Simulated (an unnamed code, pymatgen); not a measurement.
# Powder indexing, worked

The list is the powder pattern of one crystalline phase, taken with neutrons of λ = 1.594 Å. It contains Pb, Re and Sn.

Simulated with pymatgen: kinematic powder neutron diffraction, constant wavelength, bound coherent scattering lengths of natural elements, Lorentz factor 1/(sin² θ cos θ), nuclear scattering alone; no thermal factor. Listed are lines of intensity 1 or more between 0° and 80°, the first 20.

2θ in degrees (relative intensity): 7.799 (43), 15.635 (16), 23.544 (6.8), 25.990 (28), 31.570 (26), 34.425 (56), 35.290 (26), 36.197 (100), 38.809 (11), 39.758 (2.6), 40.525 (66), 42.862 (9.4), 47.400 (8.5), 48.069 (2.3), 48.164 (2.9), 50.767 (55), 51.448 (4.7), 53.453 (6.5), 54.198 (55), 56.686 (5.6)

Q: What are the crystal system, the lattice parameters and the possible space groups?

A cell with tetragonal axes accounts for every line: 1/d² = (h² + k²)/a² + l²/c². Least squares over the listed lines gives 1/a² = 0.072323 and 1/c² = 0.007281 Å⁻².

| 2θ (°) | 1/d² obs | hkl | 1/d² calc |
| --- | --- | --- | --- |
| 7.799 | 0.00728 | 001 | 0.00728 |
| 15.635 | 0.02913 | 002 | 0.02912 |
| 23.544 | 0.06553 | 003 | 0.06553 |
| 25.990 | 0.07960 | 101 | 0.07960 |
| 31.570 | 0.11650 | 004 | 0.11650 |
| 34.425 | 0.13785 | 103 | 0.13785 |
| 35.290 | 0.14465 | 110 | 0.14465 |
| 36.197 | 0.15193 | 111 | 0.15193 |
| 38.809 | 0.17377 | 112 | 0.17377 |
| 39.758 | 0.18202 | 005 | 0.18203 |
| 40.525 | 0.18882 | 104 | 0.18882 |
| 42.862 | 0.21017 | 113 | 0.21018 |
| 47.400 | 0.25434 | 105 | 0.25435 |
| 48.069 | 0.26115 | 114 | 0.26114 |
| 48.164 | 0.26212 | 006 | 0.26212 |
| 50.767 | 0.28929 | 200 | 0.28929 |
| 51.448 | 0.29658 | 201 | 0.29657 |
| 53.453 | 0.31841 | 202 | 0.31842 |
| 54.198 | 0.32668 | 115 | 0.32667 |
| 56.686 | 0.35482 | 203 | 0.35482 |

Cell: a = 3.7184 Å, c = 11.7194 Å; volume 162.0 Å³.

In the true structure no condition holds for general hkl: the lattice is primitive. Further conditions: hk0: h+k=2n (conditions on zones mark glide planes, those on rows screw axes). Absences alone leave P4/n and P4/nmm; intensities must choose among them.

The lines alone don't give the cell's content. In the model, 2 formula units of ReSnPb fill the cell, 27.0 Å³ a site, density 10.50 g/cm³.

The structure behind the pattern is ReSnPb in P4/nmm (no. 129, origin choice 1):

```
site  atom    x    y       z
  2c    Pb  1/2    0  0.7070
  2c    Re  1/2    0  0.4615
  2a    Sn  1/2  1/2       0
```

The structure is made up (other elements in a known structure type) and was relaxed with DFT (PBE) in that symmetry; it need not be stable.

What the underlying runs cost (ReSnPb), all on 4 threads of Arm Neoverse V2, shared host:

| program | run | level | atoms | k-mesh | cutoff | wall time |
| --- | --- | --- | --- | --- | --- | --- |
| pymatgen | neutron powder pattern | – | – | – | – | 1.1 s |
| unnamed code | cell relaxation | PBE | 6 | 7×7×4 | 420 eV | 50 s |

[Logs are printed without paths, hosts, clocks, repeated set-up lines and the standing remarks that a program may print on its own settings, such as how far it seeks lower states.]

[A formula made up here can match a known compound.]
